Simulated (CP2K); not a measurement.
Consider sulfuryl fluoride at its PBE geometry (Å).

```xyz
5

O    -0.2336   -1.1076   -0.9830
S    -0.0580   -0.1440    0.0461
O    -0.3232   -0.3583    1.4275
F    -0.7826    1.1823   -0.3992
F     1.3973    0.4275   -0.0914
```

Method: CP2K XAS_TDP, all-electron GAPW, PBEh(45%), aug-cc-pVTZ, TDA, GW2X-corrected core level, ZORA, spin–orbit coupling.

Q: Predict the bright core excitations at the S L₂,₃ edge.

Leading lines: S2 170.97 eV. The leading line of an atom is its first one with 35 % of the strongest within 2.5 eV of its lowest line over the strength cut. Core ionisation energies at this level: S2 177.30/177.48/178.60 eV; the 2p½ level lies 1.21 eV above the 2p3/2 pair.

The first six lines of each atom computed with a strength over 0.0003:

| atom | energy (eV) | states | strength, one atom | above the computed threshold |
| --- | --- | --- | --- | --- |
| S2 (bonded to 2 F and 2 O) | 170.61 | 1 | 0.0004 |  |
|  | 170.69 | 1 | 0.0004 |  |
|  | 170.97 | 2 | 0.0091 |  |
|  | 171.09 | 1 | 0.0049 |  |
|  | 171.13 | 2 | 0.0014 |  |
|  | 171.22 | 1 | 0.0006 |  |

Lines are vertical, at one geometry, with no vibrational structure. GW2X ionisation energies and lines can be off by 1 to 2 eV either way, and a good line position may hide errors that cancel. Rydberg lines, and the discretised continuum above threshold, depend on the basis and the box.

Measured cost: 52 s on 2 threads of Arm Neoverse V1, shared host (CP2K, core-level spectrum, PBEh(45%), all-electron, F2O2S, 5 atoms, basis aug-cc-pVTZ).

[Banner, clock and machine lines of the logs are left out without a mark of their own.]

[Logs are printed without paths, hosts, clocks, repeated set-up lines and the standing remarks that a program may print on its own settings, such as how far it seeks lower states.]

[Hosts, paths, dates, database ids (printed as entryN), source tags and the programs' standing remarks are cut or masked in the printed files.]
